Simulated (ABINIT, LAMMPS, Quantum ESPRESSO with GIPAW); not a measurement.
# 29Si and 1H NMR of a model of amorphous hydroxylated silica

Which local units give which NMR lines? A small periodic model is made and every site computed. The system is an amorphous hydroxylated silica of 45 atoms, Si13H4O28.

**1. Melt and quench**

A glass has no crystal structure to start from, so one is made by melting and cooling.

13 SiO2 and 2 Li2O are placed at random in a cube, melted at 4000 K and cooled at 20 K/ps under a pair potential with partial charges, then annealed from 600 K and put through a short minimisation. The parameters are a working set for making starting structures, not a validated force field for this composition.

File glass.data:

```
glass

45 atoms
3 atom types

0 8.5499 xlo xhi
0 8.5499 ylo yhi
0 8.5499 zlo zhi

Masses

1 28.085 # Si
2 6.940 # Li
3 15.999 # O

Atoms # charge

1 1 2.4000 7.5192 6.4257 1.8664
2 1 2.4000 6.6712 4.7392 5.0942
3 1 2.4000 8.4814 7.5709 0.1938
4 1 2.4000 7.6068 5.9659 4.1252
5 1 2.4000 3.4430 3.9895 3.7954
6 1 2.4000 6.5653 8.0052 5.2638
7 1 2.4000 2.3518 2.3036 0.9962
8 1 2.4000 2.7825 7.8381 6.0126
9 1 2.4000 7.9710 1.8656 2.3620
10 1 2.4000 0.3181 1.7188 0.3110
11 1 2.4000 4.9993 3.9827 2.7352
12 1 2.4000 3.9656 7.4564 3.3107
13 1 2.4000 3.2748 2.4385 7.4366
14 2 0.6000 2.6106 5.2325 1.5259
15 2 0.6000 4.8408 6.0694 1.5393
16 2 0.6000 0.9515 4.6835 4.6634
17 2 0.6000 0.3024 5.2649 0.7364
18 3 -1.2000 0.2446 7.9945 6.3736
19 3 -1.2000 4.8306 8.3816 0.9702
20 3 -1.2000 5.7237 0.6703 3.4878
21 3 -1.2000 3.6179 5.9776 4.7519
22 3 -1.2000 1.5281 7.0917 2.6981
23 3 -1.2000 1.5378 2.8712 4.0867
24 3 -1.2000 3.7975 4.4304 7.6226
[... 18 lines left out ...]
43 3 -1.2000 0.8693 0.5967 3.5948
44 3 -1.2000 2.3536 5.7512 6.9667
45 3 -1.2000 4.9390 2.6660 6.7224
```

File in.glass:

```
units metal
atom_style charge
boundary p p p
read_data glass.data
pair_style hybrid/overlay coul/dsf 0.25 8.0 pedone 5.5
pair_coeff * * coul/dsf
pair_coeff 1 1 pedone 0 1 1 20 # Si-Si
pair_coeff 1 2 pedone 0 1 1 20 # Si-Li
pair_coeff 1 3 pedone 0.340554 2.0067 2.1 1 # Si-O
pair_coeff 2 2 pedone 0 1 1 20 # Li-Li
pair_coeff 2 3 pedone 0.001114 3.429506 2.68136 1 # Li-O
pair_coeff 3 3 pedone 0.042395 1.379316 3.618701 22 # O-O
neigh_modify every 1 delay 0 check yes one 4000
minimize 1e-6 1e-6 300 3000
reset_timestep 0
timestep 0.001
velocity all create 4000 5022 mom yes rot yes
thermo_style custom step temp pe press vol density
thermo 5000
fix 1 all nvt temp 4000 4000 0.1
run 20000
unfix 1
timestep 0.002
thermo 7708
dump 1 all custom 18500 quench.dump id type xs ys zs
dump_modify 1 sort id
fix 2 all nvt temp 4000 300 0.1
run 92500
unfix 2
undump 1
thermo 2500
fix 3 all npt temp 600 300 0.1 iso 1.0 1.0 1.0
run 15000
unfix 3
fix 4 all box/relax iso 0.0
minimize 1e-10 1e-8 2000 20000
write_dump all custom final.dump id type xs ys zs modify sort id
```

Command:

```bash
> lmp -in in.glass -log none -nocite
```

Log:

```text
LAMMPS
  orthogonal box = (0 0 0) to (8.5499 8.5499 8.5499)
  45 atoms
   Step          Temp          E_pair         E_mol          TotEng         Press
         0   0             -264.88787      0             -264.88787      227415.83
       102   0             -710.9353       0             -710.9353      -90795.722
102 steps with 45 atoms
Minimization stats:
  Stopping criterion = linesearch alpha is zero
  Energy initial, next-to-last, final =
     -264.887873431997  -710.935302191802  -710.935302191802
   Step          Temp          PotEng         Press          Volume        Density
         0   4000          -710.9353      -51916.882      625.00444      2.2339722
      5000   3925.7341     -686.69421      10060.755      625.00444      2.2339722
     10000   5704.5493     -687.83121      51303.616      625.00444      2.2339722
     15000   3709.5171     -687.81055      42888.89       625.00444      2.2339722
     20000   3571.9884     -694.10795      8852.8087      625.00444      2.2339722
20000 steps with 45 atoms
   Step          Temp          PotEng         Press          Volume        Density
     20000   3571.9884     -694.10795      8852.8087      625.00444      2.2339722
     23124   2979.0111     -689.76618      26863.472      625.00444      2.2339722
     30832   3381.8584     -690.67428      17621.823      625.00444      2.2339722
     38540   3066.5318     -693.02745      59670.454      625.00444      2.2339722
     46248   2280.3875     -692.3963       22834.056      625.00444      2.2339722
     53956   2874.1418     -703.67305      5324.5372      625.00444      2.2339722
     61664   2289.0328     -701.11095      15381.671      625.00444      2.2339722
     69372   2202.6916     -704.38577      29784.515      625.00444      2.2339722
     77080   1467.7966     -708.13673      20253.514      625.00444      2.2339722
     84788   1413.657      -707.70529      27462.949      625.00444      2.2339722
     92496   1000.831      -711.29282     -9058.3568      625.00444      2.2339722
    100204   679.9809      -712.17792      19763.471      625.00444      2.2339722
    107912   472.33288     -715.70939     -17282.479      625.00444      2.2339722
    112500   205.8903      -716.52139     -981.11678      625.00444      2.2339722
92500 steps with 45 atoms
   Step          Temp          PotEng         Press          Volume        Density
    112500   205.8903      -716.52139     -981.11678      625.00444      2.2339722
    115000   514.49088     -715.11673     -13307.99       639.48278      2.1833935
    117500   461.74609     -715.64907      3071.4105      597.60741      2.3363876
    120000   437.6703      -716.09383      1009.8588      620.7345       2.2493394
    122500   440.97285     -716.30815      308.83591      619.26932      2.2546613
    125000   359.64096     -716.23575      8309.8204      621.21143      2.2476125
    127500   340.69839     -716.6309       14889.842      614.66542      2.2715489
15000 steps with 45 atoms
WARNING: Energy due to 1 extra global DOFs will be included in minimizer energies
   Step          Temp          PotEng         Press          Volume        Density
    127500   340.69839     -716.6309       14889.842      614.66542      2.2715489
    127511   340.69839     -716.64242      11967.792      615.79142      2.2673953
11 steps with 45 atoms
Minimization stats:
  Stopping criterion = energy tolerance
  Energy initial, next-to-last, final =
     -716.630901189541  -716.642418236964  -716.642418293423
```

After the quench: 4 Li replaced by H on a nearby anion, under-bonded ones first and one H each.

**2. Relaxing the model**

Shieldings move by ppm for hundredths of an ångström, so the atoms must first be relaxed by DFT. Cell and atoms are free. D3 dispersion is added for the weak contacts.

This step: DFT, PBE-D3(BJ), plane-wave PAW (pslibrary 1.0.0 recipes), relaxation (Quantum ESPRESSO with GIPAW 8.0dev (patched build)).

File relax.in:

```
&control
  calculation = 'vc-relax'
  prefix = 'x'
  outdir = './tmp/'
  pseudo_dir = './'
  nstep = 90
  forc_conv_thr = 0.00194477
  etot_conv_thr = 2.0d-04
/
&system
  ibrav = 0
  nat = 45
  ntyp = 3
  ecutwfc = 50
  ecutrho = 330
  nbnd = 112
  nosym = .true.
  vdw_corr = 'grimme-d3'
  dftd3_version = 4
/
&electrons
  conv_thr = 1.0d-06
  mixing_beta = 0.6
  electron_maxstep = 100
/
&ions
/
&cell
  press_conv_thr = 3
/
ATOMIC_SPECIES
  Si 28.085 Si.pbe-n-kjpaw_psl.1.0.0-gipaw.UPF
  H 1.008 H.pbe-kjpaw_psl.1.0.0-gipaw.UPF
  O 15.999 O.pbe-n-kjpaw_psl.1.0.0-gipaw.UPF
CELL_PARAMETERS angstrom
  8.50768127 0.00000000 0.00000000
  0.00000000 8.50768127 0.00000000
  0.00000000 0.00000000 8.50768127
ATOMIC_POSITIONS crystal
  Si 0.17805700 0.06755600 0.05979700
  Si 0.65621300 0.36940200 0.09691300
  Si 0.11313300 0.73567200 0.92451300
  Si 0.31644600 0.54588400 0.13009200
  Si 0.78027100 0.65134400 0.30783700
  Si 0.92713500 0.11687600 0.52021900
  Si 0.45944300 0.77385600 0.37875000
  Si 0.75952300 0.80847300 0.97740000
  Si 0.23240500 0.91539600 0.62208500
  Si 0.16129500 0.29271500 0.35098700
  Si 0.42663300 0.23615900 0.60737800
  Si 0.63557300 0.09383100 0.33748000
  Si 0.87216400 0.16979600 0.88019900
  H 0.39420800 0.32955400 0.83452800
  H 0.41734400 0.02325100 0.94004300
  H 0.57047100 0.64377600 0.87175600
  H 0.01807200 0.75224200 0.36367800
  O 0.92519000 0.72018700 0.91650900
  O 0.38448900 0.67650100 0.24009300
  O 0.74863100 0.77689600 0.16500200
  O 0.07687400 0.99238400 0.54975600
  O 0.13421600 0.87856500 0.07108300
  O 0.18975000 0.81420600 0.77670300
  O 0.76961500 0.31081800 0.95393500
  O 0.32231900 0.80635800 0.50373900
  O 0.33919700 0.06618100 0.66143200
  O 0.60680500 0.74810500 0.90437700
  O 0.21642900 0.59558900 0.98056600
  O 0.62880300 0.68996700 0.41230900
  O 0.04886500 0.15806900 0.95569000
  O 0.78540200 0.99554000 0.93405300
  O 0.47521400 0.44246300 0.07320300
  O 0.20941400 0.41931500 0.22336400
  O 0.94551000 0.66284200 0.36700200
  O 0.64143800 0.20631000 0.20372500
  O 0.98832800 0.27679700 0.42980200
  O 0.34440100 0.09772000 0.98905800
  O 0.29272700 0.29623700 0.48258700
  O 0.51422600 0.95141300 0.32773100
  O 0.80334100 0.03708200 0.41221600
  O 0.46145800 0.34368700 0.74208100
  O 0.74763100 0.48941600 0.20964900
  O 0.88054700 0.15929200 0.69442700
  O 0.16574100 0.13147100 0.23757600
  O 0.56169200 0.18621200 0.49149400
K_POINTS gamma
```

Command:

```bash
> mpirun -np 8 pw.x -in relax.in > relax.out
```

Log:

```text
gamma-point specific algorithms are used

     bravais-lattice index     =            0
     lattice parameter (alat)  =      16.0772  a.u.
     unit-cell volume          =    4155.5665 (a.u.)^3
     number of atoms/cell      =           45
     number of atomic types    =            3
     number of electrons       =       224.00
     number of Kohn-Sham states=          112
     kinetic-energy cutoff     =      50.0000  Ry
     charge density cutoff     =     330.0000  Ry
     scf convergence threshold =      1.0E-06
     mixing beta               =       0.6000
     number of iterations used =            8  plain     mixing
     energy convergence thresh.=      2.0E-04
     force convergence thresh. =      1.9E-03
     press convergence thresh. =      3.0E+00
     Exchange-correlation= SLA-PW-PBX-PBC
                           (   1   4   3   4   0   0   0)
     nstep                     =           90

     celldm(1)=  16.077188  celldm(2)=   0.000000  celldm(3)=   0.000000
     celldm(4)=   0.000000  celldm(5)=   0.000000  celldm(6)=   0.000000

     crystal axes: (cart. coord. in units of alat)
               a(1) = (   1.000000   0.000000   0.000000 )
               a(2) = (   0.000000   1.000000   0.000000 )
               a(3) = (   0.000000   0.000000   1.000000 )

     reciprocal axes: (cart. coord. in units 2 pi/alat)
               b(1) = (  1.000000  0.000000  0.000000 )
               b(2) = (  0.000000  1.000000  0.000000 )
               b(3) = (  0.000000  0.000000  1.000000 )
[...]
atomic species   valence    mass     pseudopotential
     Si                4.00    28.08500     Si( 1.00)
     H                 1.00     1.00800     H ( 1.00)
     O                 6.00    15.99900     O ( 1.00)

     No symmetry found

   Cartesian axes

     site n.     atom                  positions (alat units)
         1        Si     tau(   1) = (   0.1780570   0.0675560   0.0597970  )
         2        Si     tau(   2) = (   0.6562130   0.3694020   0.0969130  )
         3        Si     tau(   3) = (   0.1131330   0.7356720   0.9245130  )
         4        Si     tau(   4) = (   0.3164460   0.5458840   0.1300920  )
         5        Si     tau(   5) = (   0.7802710   0.6513440   0.3078370  )
         6        Si     tau(   6) = (   0.9271350   0.1168760   0.5202190  )
[...]
11        Si     tau(  11) = (   0.4266330   0.2361590   0.6073780  )
        12        Si     tau(  12) = (   0.6355730   0.0938310   0.3374800  )
        13        Si     tau(  13) = (   0.8721640   0.1697960   0.8801990  )
        14        H      tau(  14) = (   0.3942080   0.3295540   0.8345280  )
        15        H      tau(  15) = (   0.4173440   0.0232510   0.9400430  )
        16        H      tau(  16) = (   0.5704710   0.6437760   0.8717560  )
        17        H      tau(  17) = (   0.0180720   0.7522420   0.3636780  )
        18        O      tau(  18) = (   0.9251900   0.7201870   0.9165090  )
        19        O      tau(  19) = (   0.3844890   0.6765010   0.2400930  )
        20        O      tau(  20) = (   0.7486310   0.7768960   0.1650020  )
        21        O      tau(  21) = (   0.0768740   0.9923840   0.5497560  )
        22        O      tau(  22) = (   0.1342160   0.8785650   0.0710830  )
        23        O      tau(  23) = (   0.1897500   0.8142060   0.7767030  )
[...]
43        O      tau(  43) = (   0.8805470   0.1592920   0.6944270  )
        44        O      tau(  44) = (   0.1657410   0.1314710   0.2375760  )
        45        O      tau(  45) = (   0.5616920   0.1862120   0.4914940  )

     DFT-D3 Dispersion Correction (3-body terms):
       Reference C6 values for interpolation:

         atom   Coordination number   C6
         H          0.912             6.05
         H          0.000            15.18
         O          0.000            31.01
         O          0.993            25.63
         O          1.989            20.74
         Si         0.000           635.71
         Si         0.951           540.53
         Si         1.944           466.25
         Si         2.941           443.01
         Si         3.868           299.55

       Values used:

         atom   Coordination number  R0_AB[au]  C6      C8
         Si         4.517            3.583    299.58  21427.91
         Si         4.534            3.583    299.58  21427.62
         Si         4.743            3.583    299.55  21426.01
         Si         4.681            3.583    299.56  21426.27
         Si         4.597            3.583    299.56  21426.86
         Si         4.932            3.583    299.55  21425.68
[...]
O          2.029            2.345     20.80    419.81
         O          2.037            2.345     20.80    419.73
         O          2.043            2.345     20.80    419.68

         Molecular C6 ( Ry / a.u.^6 ) =    126123.61

     number of k points=     1
                       cart. coord. in units 2pi/alat
[...]
Dense  grid:   210123 G-vectors     FFT dimensions: (  96,  96,  96)

     Smooth grid:    99231 G-vectors     FFT dimensions: (  75,  75,  75)

     Check: negative core charge=   -0.000003

     Initial potential from superposition of free atoms

     starting charge     223.9927, renormalised to     224.0000
     Starting wfcs are  168 randomized atomic wfcs

     Self-consistent Calculation
[...]
[... 530 further iterations ...]
[...]
End of self-consistent calculation
     [one-electron energies left out]
[...]
total all-electron energy =    -11764.494335 Ry
[...]
The total energy is the sum of the following terms:
[...]
DFT-D3 Dispersion         =      -0.36159886 Ry
     one-center paw contrib.   =    -730.42836978 Ry

     convergence has been achieved in  26 iterations

     Forces acting on atoms (cartesian axes, Ry/au):
[...]
Total force =     0.007053     Total SCF correction =     0.000118

     Computing stress (Cartesian axis) and pressure

          total   stress  (Ry/bohr**3)                   (kbar)     P=        0.33
   0.00000015   0.00000041  -0.00000004            0.02        0.06       -0.01
   0.00000041   0.00000476   0.00000040            0.06        0.70        0.06
  -0.00000004   0.00000040   0.00000192           -0.01        0.06        0.28

     Rough estimate of the error that the scf leaves in this stress (largest component):     0.04 kbar

     XML data file, charge density, pseudopotentials, collected wavefunctions

   JOB DONE.
```

Wall time 20 min (8 MPI ranks of Arm Neoverse V2, shared host); peak memory 1.6 GiB; 2.7 h of CPU time.

Relaxation path (22 of 52):

| step | energy less that of the first step (eV) | largest force (eV/Å) | volume (Å³) |
| --- | --- | --- | --- |
| 1 | 0.0000 | 8.6557 | 615.79 |
| 3 | -3.1570 | 2.6680 | 634.00 |
| 6 | -4.3521 | 0.8314 | 618.86 |
| 8 | -4.4690 | 0.3675 | 616.02 |
| 11 | -4.5783 | 0.2811 | 614.61 |
| 13 | -4.6214 | 0.2973 | 614.00 |
| 16 | -4.6949 | 0.2823 | 612.02 |
| 18 | -4.7299 | 0.2160 | 610.21 |
| 20 | -4.7602 | 0.1642 | 608.87 |
| 23 | -4.7890 | 0.1879 | 608.26 |
| 25 | -4.8088 | 0.2424 | 608.16 |
| 28 | -4.8351 | 0.1437 | 607.39 |
| 30 | -4.8491 | 0.1497 | 607.08 |
| 33 | -4.8656 | 0.1401 | 607.12 |
| 35 | -4.8745 | 0.1688 | 607.25 |
| 37 | -4.8825 | 0.1025 | 606.98 |
| 40 | -4.8946 | 0.1039 | 606.58 |
| 42 | -4.8998 | 0.0828 | 606.85 |
| 45 | -4.9090 | 0.0967 | 607.89 |
| 47 | -4.9127 | 0.0769 | 608.10 |
| 50 | -4.9176 | 0.0768 | 608.15 |
| 52 | -4.9140 | 0.0679 | 608.13 |

| cell as run | before | after | change |
| --- | --- | --- | --- |
| a (Å) | 8.508 | 8.382 | -1.5 % |
| b (Å) | 8.508 | 8.338 | -2.0 % |
| c (Å) | 8.508 | 8.704 | +2.3 % |
| α (°) | 90.00 | 91.24 | +1.4 % |
| β (°) | 90.00 | 89.58 | -0.5 % |
| γ (°) | 90.00 | 88.96 | -1.2 % |
| volume (Å³/atom) | 13.68 | 13.51 | -1.2 % |

The atoms that moved most (Å, as changes of fractional coordinates times the final cell):

| atom | dx | dy | dz | length |
| --- | --- | --- | --- | --- |
| H15 | -0.453 | 0.299 | -0.555 | 0.776 |
| H17 | -0.389 | 0.244 | 0.367 | 0.588 |
| H16 | 0.351 | -0.223 | -0.386 | 0.568 |
| O45 | 0.144 | 0.303 | 0.199 | 0.390 |
| O27 | 0.072 | -0.180 | -0.334 | 0.386 |
| Si12 | -0.012 | 0.047 | 0.327 | 0.331 |
| O25 | 0.125 | -0.267 | 0.109 | 0.314 |
| O33 | -0.150 | 0.214 | 0.139 | 0.296 |

The last row is the closing SCF, with the plane waves laid anew for the final cell, so its energy isn't on the footing of the rows before.

[end of part 1 of 3]

[Banner, clock, file and message-heading lines were taken out of the pw.x and gipaw.x logs.]

[Logs are printed without paths, hosts, clocks, repeated set-up lines and the standing remarks that a program may print on its own settings, such as how far it seeks lower states.]

[Hosts, paths, dates, database ids (printed as entryN), source tags and the programs' standing remarks are cut or masked in the printed files.]

[Where a shifted k mesh is named, it is that of the shielding runs; field gradients and relaxations by the unnamed code can have run on the unshifted mesh.]
